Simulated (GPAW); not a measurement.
Entries from a set of simulations; values are calculated unless marked as measured.

```
! title: H/Nb(100): converging a work function
! method: GPAW, PAW setups; slab in vacuum (and 1 further level or step)
! program: GPAW 26.7.0
! settings of one run: mode pw, cutoff 500 eV, PBE, k mesh (10, 10), fermi-dirac smearing, smearing width 0.1 eV, nbands 140, dipole on, probe 4.8 Å
! cost: 11 runs, 1.8 h in all on 1 thread of Arm Neoverse V1, shared host (the runs of this entry)
! notes: The in-plane lattice was kept as typed, which isn’t the functional’s own and leaves some strain; spin-orbit coupling and temperature are left out.
! work function, upper and lower face: 4.567 and 3.730 eV
! dipole along the normal: -0.0503 e Å
CELL_PARAMETERS angstrom
3.30000 0.00000 0.00000
0.00000 3.30000 0.00000
0.00000 0.00000 21.63923
ATOMIC_POSITIONS crystal
Nb 0.00000 0.00000 0.32349
Nb 0.50000 0.50000 0.39974
Nb 0.00000 0.00000 0.47599
Nb 0.50000 0.50000 0.55224
Nb 0.00000 0.00000 0.62549
H 0.50000 0.00000 0.67463
```

[Logs are printed without paths, hosts, clocks, repeated set-up lines and the standing remarks that a program may print on its own settings, such as how far it seeks lower states.]

[Hosts, paths, dates, database ids (printed as entryN), source tags and the programs' standing remarks are cut or masked in the printed files.]
